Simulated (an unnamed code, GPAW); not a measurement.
# 1T-ZrS2 bilayer, AA: simulated STM images, part 2 of 3

What would a tunnelling microscope show on 1T-ZrS2 bilayer, AA?

GPAW 26.7.0 and the unnamed code; unnamed-code plane waves; layer without images along its normal, relaxation of atoms and in-plane cell, with D3(BJ) dispersion (the session's first sound run).

So far. Step 2 (Relaxing the atoms): The relaxation lowered the energy of the cell by 0.401 eV.

## 3. Plane waves, PBE

With the geometry fixed, the planar mean of the potential gives the vacuum level on each side.

This step: GPAW, PAW setups; slab in vacuum (GPAW 26.7.0).

The cell differs from the one that the last finished run ended in (c 42.403 → 24.670 Å).

Contents of run.py:

```python
import json
import numpy as np
from ase import Atoms
from ase.dft.stm import STM
from gpaw import GPAW, PW

slab = Atoms(
    ['S', 'Zr', 'S', 'S', 'Zr', 'S'],
    positions=[
        [1.82074, 1.05121, 8.00000],
        [0.00000, 0.00000, 9.46146],
        [-0.00000, 2.10241, 10.92015],
        [1.82074, 1.05121, 13.74975],
        [-0.00000, -0.00000, 15.20843],
        [-0.00000, 2.10241, 16.66989]],
    cell=[[3.64149, 0.0, 0.0], [-1.82074, 3.15362, 0.0], [0.0, 0.0, 24.6699]],
    pbc=[True, True, False])

slab.calc = GPAW(mode=PW(400), xc='PBE', kpts={'size': (9, 9, 1), 'gamma': True},
                 occupations={'name': 'fermi-dirac', 'width': 0.05}, nbands='140%',
                 convergence={'density': 1e-05}, maxiter=200,
                 poissonsolver={'dipolelayer': 'xy'},
                 symmetry={'tolerance': 1e-3}, txt='slab.txt')
result = {}
energy = slab.get_potential_energy()
fermi = slab.calc.get_fermi_level()
v = slab.calc.get_electrostatic_potential().mean((0, 1)) - fermi
n = slab.calc.get_pseudo_density().mean((0, 1))
L = slab.cell[2, 2]
z = np.arange(len(v)) * L / len(v)
low, high = slab.positions[:, 2].min(), slab.positions[:, 2].max()
below, above = np.interp([low - 5.8, high + 5.8], z, v)
slopes = [np.interp(x, z, np.gradient(v, z)) for x in (low - 5.8, high + 5.8)]
eps = np.array([[slab.calc.get_eigenvalues(k, s) for k in range(len(slab.calc.get_ibz_k_points()))]
                for s in range(slab.calc.get_number_of_spins())]) - fermi
top, bottom = eps[eps < 0].max(), eps[eps > 0].min()
dipole = slab.get_dipole_moment()[2]
print(f'energy {energy:.4f} eV, Fermi level {fermi:.4f} eV, dipole {dipole:.5f} e A')
print(f'potential 5.8 A off the faces, from the Fermi level: lower {below:.4f} eV, upper {above:.4f} eV')
print(f'slope of the potential there: lower {slopes[0]:.5f}, upper {slopes[1]:.5f} eV/A')
print(f'nearest levels on the mesh: {top:.4f} and {bottom:.4f} eV')
print('magnetic moment', round(slab.get_magnetic_moment(), 3))
result.update(energy=energy, fermi=fermi, dipole=dipole, below=below, above=above, slopes=slopes, edges=[top, bottom],
              z=z.tolist(), v=v.tolist(), n=n.tolist(), positions=slab.positions.tolist(),
              forces=slab.get_forces(apply_constraint=False).tolist(), moments=slab.get_magnetic_moments().tolist())

# Images need the states of the whole zone, up to time reversal
slab.calc = slab.calc.fixed_density(symmetry={'point_group': False}, txt='states.txt',
                                    convergence={'bands': 'CBM+1.3'})
stm = STM(slab)
result['stm'] = []
for bias in [-1.0, 1.0]:
    height = high + 3.0
    current = stm.get_averaged_current(bias, height)
    x, y, h = stm.scan(bias, current)
    i, f = divmod(height / L * stm.ldos.shape[2], 1)
    I = abs((1 - f) * stm.ldos[:, :, int(i)] + f * stm.ldos[:, :, int(i) + 1])
    print(f'bias {bias} V: mean current at 3.0 A {current:.4e}, corrugation {np.ptp(h):.4f} A')
    result['stm'].append(dict(bias=bias, current=current, h=(h - high).tolist(), I=I.tolist()))
json.dump(result, open('result.json', 'w'))
```

Launch:

```bash
> OMP_NUM_THREADS=1 OPENBLAS_NUM_THREADS=2 python run.py
```

Numbers of over 12 decimals in the logs are rounded to 6 here.

What it wrote:

```text
energy -40.3920 eV, Fermi level -0.4188 eV, dipole -0.00012 e A
potential 5.8 A off the faces, from the Fermi level: lower 5.8916 eV, upper 5.8937 eV
slope of the potential there: lower -0.00003, upper 0.00003 eV/A
nearest levels on the mesh: -0.4931 and 0.5443 eV
magnetic moment 0.0
bias -1.0 V: mean current at 3.0 A 1.4162e-05, corrugation 0.4615 A
bias 1.0 V: mean current at 3.0 A 7.0719e-06, corrugation 0.7507 A
```

This step gave:

* dipole along the normal: -1.17e-4 e·Å
* levels nearest the Fermi level on the mesh: -0.4931, 0.5443 eV from the Fermi level
* upper work function: 5.894 eV
* lower work function: 5.892 eV
* corrugation -1: 0.4615 Å
* corrugation 1: 0.7507 Å
* upper ionisation energy: 6.387 eV

The electrostatic potential energy of an electron (without an applied field's), less the Fermi level, planar mean oscillates, so the rows of the table below give means over windows of 1 Å about each position, cut where the curve ends. Its maxima inside the range that stand out by 2 % of the span (Å: eV): 8.6: -5.87, 10.3: -5.96, 12.3: 4.95, 14.4: -5.96, 16.0: -5.87. Its minima: 8.0: -13.6, 9.5: -17.4, 10.9: -13.7, 13.8: -13.7, 15.2: -17.4, 16.7: -13.6.

The electrostatic potential energy of an electron (without an applied field's), less the Fermi level, planar mean by z; means over each step:

```csv
z (Å),"electrostatic potential energy of an electron (without an applied field's), less the Fermi level, planar mean (eV)"
0,5.89
1,5.89
2,5.89
3,5.89
4,5.89
5,5.89
6,5.79
7,3.44
8,-9.31
9,-10.9
10,-10.2
11,-8.90
12,3.68
13,0.672
14,-9.63
15,-13.4
16,-8.59
17,-6.02
18,5.01
19,5.86
20,5.89
21,5.89
22,5.89
23,5.89
24,5.89
```

The pseudo valence density, planar mean by z:

```csv
z (Å),"pseudo valence density, planar mean (e/Å³)"
4,7.7e-6
5,1.7e-4
6,0.00403
7,0.0922
8,0.327
9,0.544
10,0.492
11,0.330
12,0.0845
13,0.182
14,0.392
15,0.814
16,0.409
17,0.323
18,0.0351
19,0.00142
20,6.0e-5
```

Tip height over the top atom over a1 and a2. Sample bias -1 V, constant current at the mean current 3.0 Å over the top atom.

Values in Å, 12 rows by 16 columns, each cell a mean:
```
2.78 2.83 2.89 2.96 3.02 3.06 3.08 3.10 3.10 3.08 3.04 3.00 2.94 2.87 2.81 2.77
2.84 2.91 2.98 3.04 3.09 3.13 3.15 3.16 3.14 3.11 3.06 3.01 2.94 2.87 2.82 2.80
2.93 3.00 3.06 3.12 3.16 3.19 3.19 3.19 3.16 3.12 3.06 3.00 2.93 2.86 2.84 2.86
2.99 3.05 3.11 3.16 3.19 3.20 3.20 3.19 3.15 3.10 3.04 2.97 2.90 2.85 2.86 2.91
3.03 3.09 3.14 3.18 3.19 3.20 3.19 3.16 3.11 3.05 2.99 2.91 2.86 2.85 2.89 2.96
3.04 3.09 3.14 3.17 3.18 3.17 3.15 3.10 3.05 2.99 2.92 2.86 2.84 2.85 2.91 2.98
3.03 3.07 3.10 3.12 3.11 3.09 3.06 3.02 2.96 2.90 2.85 2.82 2.82 2.86 2.92 2.98
3.00 3.03 3.05 3.05 3.04 3.02 2.99 2.94 2.88 2.84 2.81 2.80 2.82 2.85 2.91 2.96
2.94 2.95 2.96 2.95 2.94 2.91 2.88 2.85 2.83 2.82 2.81 2.82 2.83 2.85 2.88 2.91
2.87 2.87 2.87 2.87 2.86 2.85 2.85 2.85 2.85 2.86 2.86 2.85 2.85 2.85 2.85 2.86
2.79 2.79 2.80 2.82 2.85 2.88 2.91 2.93 2.95 2.95 2.94 2.92 2.89 2.85 2.83 2.81
2.75 2.77 2.81 2.86 2.91 2.96 2.99 3.01 3.02 3.02 3.00 2.97 2.92 2.86 2.82 2.77
```
Columns: a1 from 0 to 0.944; rows upwards: a2 from 0 to 0.944.

Local density of states summed over the bias window over a1 and a2. Sample bias -1 V, constant height 3.0 Å over the top atom.

Values in units of 1e-5 arbitrary, 12 rows by 16 columns, each cell a mean:
```
0.9 1.0 1.1 1.3 1.5 1.7 1.8 1.9 1.9 1.8 1.6 1.4 1.2 1.1 0.9 0.9
1.0 1.1 1.4 1.6 1.9 2.1 2.2 2.2 2.1 2.0 1.7 1.5 1.2 1.1 0.9 0.9
1.2 1.4 1.7 2.0 2.3 2.5 2.5 2.5 2.3 2.0 1.7 1.4 1.2 1.0 1.0 1.0
1.4 1.7 2.0 2.3 2.5 2.6 2.6 2.5 2.2 1.9 1.6 1.3 1.1 1.0 1.0 1.1
1.6 1.9 2.2 2.4 2.6 2.6 2.5 2.3 2.0 1.6 1.4 1.2 1.0 1.0 1.1 1.3
1.6 1.9 2.1 2.3 2.4 2.3 2.2 1.9 1.7 1.4 1.2 1.0 1.0 1.0 1.1 1.3
1.6 1.8 1.9 2.0 2.0 1.9 1.7 1.5 1.3 1.1 1.0 0.9 1.0 1.0 1.2 1.3
1.4 1.6 1.6 1.7 1.6 1.5 1.4 1.2 1.1 1.0 0.9 0.9 0.9 1.0 1.1 1.3
1.2 1.3 1.3 1.3 1.2 1.2 1.1 1.0 1.0 0.9 0.9 0.9 1.0 1.0 1.1 1.1
1.0 1.1 1.1 1.0 1.0 1.0 1.0 1.0 1.0 1.0 1.0 1.0 1.0 1.0 1.0 1.0
0.9 0.9 0.9 0.9 1.0 1.1 1.1 1.2 1.3 1.3 1.2 1.2 1.1 1.0 1.0 0.9
0.8 0.9 0.9 1.0 1.2 1.3 1.4 1.5 1.5 1.5 1.4 1.3 1.2 1.0 0.9 0.9
```
Columns: a1 from 0 to 0.944; rows upwards: a2 from 0 to 0.944.

Tip height over the top atom over a1 and a2. Sample bias 1 V, constant current at the mean current 3.0 Å over the top atom.

Ten even steps from '_' (2.51 Å) to '@' (3.26 Å):
```
__..::==++**####%%%%####**++==::..__
..::==++**##%%%%@@%%%%##**++==::..__
::==++**##%%@@@@@@@@%%##**++==::....
==++**##%%@@@@@@@@@@%%##**++==::::::
++**##%%@@@@@@@@@@@@%%##**++==----==
**##%%@@@@@@@@@@@@@@%%##**++==--==++
**##%%@@@@@@@@@@@@%%##**++========++
##%%@@@@@@@@@@@@@@%%##**++======++**
##%%%%@@@@@@@@%%%%##**++++====++++**
####%%%%%%%%%%####****++======++****
**############****++++========++++**
**************++++++==========++++++
++++++++++++++====================++
====================================
::::::::::----====++++++++====----::
........::--====++++**++++====--::..
______..::==++++********++++==::..__
____..::==++****######****++==::..__
```
Columns: a1 from 0 to 0.944; rows upwards: a2 from 0 to 0.944.

Local density of states summed over the bias window over a1 and a2. Sample bias 1 V, constant height 3.0 Å over the top atom.

Ten even steps from '_' (0.19 × 1e-5 arbitrary) to '@' (1.66 × 1e-5 arbitrary):
```
______..::--==++++++++==--::..______
____..::--==++******++==--::..______
....::--++**########**++--::....____
..::--++**##%%%%%%##**++--::....__..
::--==**##%%@@@@%%##**==--::........
--==++##%%@@@@@@%%##++==--::......::
--++**##%%@@@@%%##**++--::::....::::
==++**##%%%%%%##**++==--::::..::::--
==++**########**++==--::::::::::::--
==++++******++++==----::::::::::----
--====++++====----::::::::::::::::--
--------------::::::::::::::::::::::
::::::::::::::::::::::::::::::::::::
..................::::::::::........
..____..........::::::::::::........
__________....::::::--::::::....____
________....::::--------::::....____
______....::----======----::....____
```
Columns: a1 from 0 to 0.944; rows upwards: a2 from 0 to 0.944.

Force by atom:

```csv
atom,x (eV/Å),y (eV/Å),z (eV/Å),size
S1,0.0000,0.0000,-0.0584,0.0584
Zr2,0.0000,0.0000,-0.0820,0.0820
S3,0.0000,0.0000,-0.0591,0.0591
S4,0.0000,0.0000,0.0591,0.0591
Zr5,0.0000,0.0000,0.0820,0.0820
S6,0.0000,0.0000,0.0584,0.0584
```

The layer is gapped, so the Fermi level lies somewhere inside the gap, set by smearing and numerics, and these work functions are no property of the material; the band edges below the vacuum level are. The potential is flat to 3.1e-5 eV/Å where it is read, so the vacuum is wide enough. The geometry is the other program's minimum (found with a dispersion term); here the largest force on a free atom is 0.082 eV/Å.

## 4. A second plane-wave code

A second program with its own datasets checks the number independently.

This step: unnamed-code plane waves; slab in vacuum with a dipole correction (unnamed code).

Contents of input.yaml:

```yaml
crystal:
  lattice:
    - [3.6414856861, 0.0, 0.0]
    - [-1.8207428431, 3.1536191117, 0.0]
    - [0.0, 0.0, 42.4032165264]
  atoms:
    - { symbol: S, position: [0.6666666667, 0.3333333333, 0.1961138195] }
    - { symbol: Zr, position: [0.0, 0.0, 0.2305796971] }
    - { symbol: S, position: [0.3333333333, 0.6666666667, 0.2649800135] }
    - { symbol: S, position: [0.6666666667, 0.3333333333, 0.3317107646] }
    - { symbol: Zr, position: [0.0, 0.0, 0.3661110809] }
    - { symbol: S, position: [0.3333333333, 0.6666666667, 0.4005769586] }
kpoints:
  mp_grid: { grid: [9, 9, 1] }
hamiltonian:
  xc: pbe
scf:
  occupations: { method: fermi_dirac, width: 0.05 }
efield:
  axis: 3
  dipole_correction: true
  ramp_width: 0.05
output:
  forces: true
  band_densities: [{ e_range: [-1.0, 0] }, { e_range: [0, 1.0] }]
  write_potential: true
  write_density: true
  volumetric_format: npy
  elf: true
```

Launch:

```bash
> dft run input.yaml --threads 2 --pin off --max-ram 4096MiB --backend cpu --events-out ev --progress --plain --runs-dir out
```

What it wrote:

```text
[...]
Crystal: 6 atoms, lattice volume = 486.953 Å³
Basis set: ecut = 420 eV, 9357 PW (Γ), exchange–correlation on 50×50×576 points (8 copies of the dense FFT grid, shifted against one another)
Bands: 30, of which v1, the nominal top of the filled ones, is band 24 counted from 1 (23 counted from 0)
Symmetry: 6 space group operations
k-points: 12 of 81 (time reversal used)
[...]
SCF iter   1: F=—  HF=-11985.225701 eV  |F-HF|=—  |Δ(HF+E_count)|=         —  Δρ=9.81e-4  dr2=3.19e-2  ethr=1.77e-3  p=-0.000 e·Å  D=-3.12e-7 V/Å  ΔV_dip=0.00 eV  dr2_dipole=6.71e-8  V_vac-E_F(+/−)=5.72/5.72 eV  ⟨swp⟩=7.7  Hψ=1828  notcnv=0
efield: sawtooth ramp at fractional position 0.7733 (placed from the atoms, in the widest stretch of the axis that holds none; the zero of the levels goes with the place), width 0.0500; the density the first Hamiltonian is built on has a dipole p = -0.000 e·Å; the dipole correction subtracts the counter field D = -3.12e-7 V/Å, which shifts the + side's vacuum level by +0.00 eV against the − side's; the planar-averaged density in the ramp window peaks in size at 1.8e-6 e/Å³
[...]
SCF iter   2: F=—  HF=-11985.224048 eV  |F-HF|=—  |Δ(HF+E_count)|=   1.65e-3  Δρ=9.06e-4  dr2=2.44e-2  ethr=6.64e-5  p=0.000 e·Å  D=4.00e-5 V/Å  ΔV_dip=-0.00 eV  dr2_dipole=2.03e-7  V_vac-E_F(+/−)=5.87/5.87 eV  ⟨swp⟩=2.3  Hψ=634  notcnv=0  defer=8
[...]
SCF iter   7: F=-11985.222400 eV  HF=-11985.222400 eV  |F-HF|=1.10e-7  |Δ(HF+E_count)|=   1.24e-6  Δρ=3.20e-6  dr2=9.68e-8  ethr=2.08e-10  p=-0.000 e·Å  D=-8.22e-6 V/Å  ΔV_dip=0.00 eV  dr2_dipole=1.10e-8  V_vac-E_F(+/−)=5.89/5.89 eV  ⟨swp⟩=12.2  Hψ=3236  notcnv=0
SCF 1 converged in 7 iterations: F = -11985.222400 eV  dr2 = 9.68e-8
[...]
WARN: The input density's exchange-correlation potential varies sharply where the density is thin. Do not read a vacuum level from v_tot or v_xc, or from such a field of the output density. On a cell that repeats whose density bears no net charge and no dipole along the vacuum's axis use v_es (v_loc + v_h of the components); under efield.dipole_correction with no amplitude use v_es + v_field, which holds any external [...]
SCF converged after 7 iterations
Free energy (F): -11985.222400 eV
[...]
Internal energy: -11985.222396 eV  (E = F + TS)
E sigma→0 (E₀):  -11985.222398 eV
Entropy (-TS):   -0.000004 eV (-0.001 meV/atom)
Fermi energy:    -2.151031 eV
Dipole field:    D = 0.000082 V/Å  (p = 0.000221 e·Å, saw-weighted, corrected)
Work function:   Φ+ = 5.8852 eV   Φ− = 5.8887 eV
Levels:          The Fermi level and band energies are counted from a zero that moves with the ramp; work functions are not
[...]
--- Forces (eV/Å), atoms counted from 1 ---
  atom   1  S     -0.00000000    -0.00000000    -0.08836955
  atom   2  Zr    -0.00000000     0.00000000    -0.08195338
  atom   3  S      0.00000000     0.00000000    -0.02871170
  atom   4  S     -0.00000000    -0.00000000     0.02855055
  atom   5  Zr     0.00000000     0.00000000     0.08215836
  atom   6  S      0.00000000     0.00000000     0.08820761
  max |Σ_I F_I| component: 1.18e-4 eV/Å
--- Band table (eV; the first three rows and the last of 12) ---
  k-point 0: bands = [... 20 lower, -2.7401, -2.7401, -2.6439, -2.6439, -1.0010, -1.0010, -0.9764, -0.9764, ... 2 higher]
  k-point 1: bands = [... 20 lower, -3.3778, -3.0764, -2.9600, -2.8416, -0.9394, -0.9061, -0.5941, -0.5727, ... 2 higher]
  k-point 2: bands = [... 20 lower, -3.5345, -3.4012, -3.2858, -2.9206, -1.1375, -1.1098, 0.0462, 0.0744, ... 2 higher]
  k-point 11: bands = [... 20 lower, -4.4572, -4.4408, -4.4407, -4.1040, -0.2517, -0.1881, 0.3910, 0.3910, ... 2 higher]
--- Band densities, each state counted as filled ---
  window                                       electrons  max residual (eV)  cut levels
  e_range: [-1, 0]                              1.160494             2.9e-9           0
  e_range: [0, 1]                               1.037037             4.3e-4           0
```

It took 8.4 s on 2 threads; peak memory 0.69 GiB.

The column dr2 measures how far the density is from self-consistency, as an energy; F and HF (Harris–Foulkes) agree once it is small.

This step gave:

| Quantity | Value |
| --- | --- |
| free energy | -11985.2224 eV |
| symmetry operations | 6 |
| upper work function | 5.885 eV |
| lower work function | 5.889 eV |
| dipole along the normal | 2.21e-4 e·Å |
| dipole field | 8.20e-5 V/Å |
| vacuum level above | 3.734 eV |
| vacuum level below | 3.738 eV |
| corrugation e range -1 0 3 | 0.4464 Å |
| decay e range -1 0 | 1.342 Å⁻¹ |
| apparent barrier e range -1 0 | 6.861 eV, hbar² kappa² / 2m (holds the in-plane momentum too) |
| corrugation e range 0 1 3 | 0.7595 Å |
| decay e range 0 1 | 1.398 Å⁻¹ |
| apparent barrier e range 0 1 | 7.448 eV, hbar² kappa² / 2m (holds the in-plane momentum too) |

The electrostatic potential energy of an electron (with the applied field's), less the Fermi level, planar mean by z:

z (Å), electrostatic potential energy of an electron (with the applied field's), less the Fermi level, planar mean (eV) and a bar from the least value:
```
        0        5.9 ##############################
        1        5.9 ##############################
        2        5.9 ##############################
        3        5.9 ##############################
        4        5.9 ##############################
        5        5.9 ##############################
        6        5.9 ##############################
        7        5.3 #############################
        8       -3.4 ###############
        9       -6.3 ##########
       10      -12.8 
       11       -6.0 ###########
       12        2.0 ########################
       13        4.3 ###########################
       14       -5.0 ############
       15       -8.8 ######
       16       -9.5 #####
       17       -5.1 ############
       18        4.2 ###########################
       19        5.8 ##############################
       20        5.9 ##############################
       21        5.9 ##############################
       22        5.9 ##############################
       23        5.9 ##############################
       24        5.9 ##############################
       25        5.9 ##############################
       26        5.9 ##############################
       27        5.9 ##############################
       28        5.9 ##############################
       29        5.9 ##############################
       30        5.9 ##############################
       31        5.9 ##############################
       32        5.9 ##############################
       33        5.9 ##############################
       34        5.9 ##############################
       35        5.9 ##############################
       36        5.9 ##############################
       37        5.9 ##############################
       38        5.9 ##############################
       39        5.9 ##############################
       40        5.9 ##############################
       41        5.9 ##############################
       42        5.9 ##############################
```

The valence density, planar mean by z:

```csv
z (Å),"valence density, planar mean (e/Å³)"
4,2.9e-6
6,0.00144
8,0.320
10,0.741
12,0.174
14,0.352
16,0.605
18,0.0891
20,1.6e-4
22,0
```

(Part 2 of 3 ends here.)

[Logs are printed without paths, hosts, clocks, repeated set-up lines and the standing remarks that a program may print on its own settings, such as how far it seeks lower states.]

[Hosts, paths, dates, database ids (printed as entryN), source tags and the programs' standing remarks are cut or masked in the printed files.]
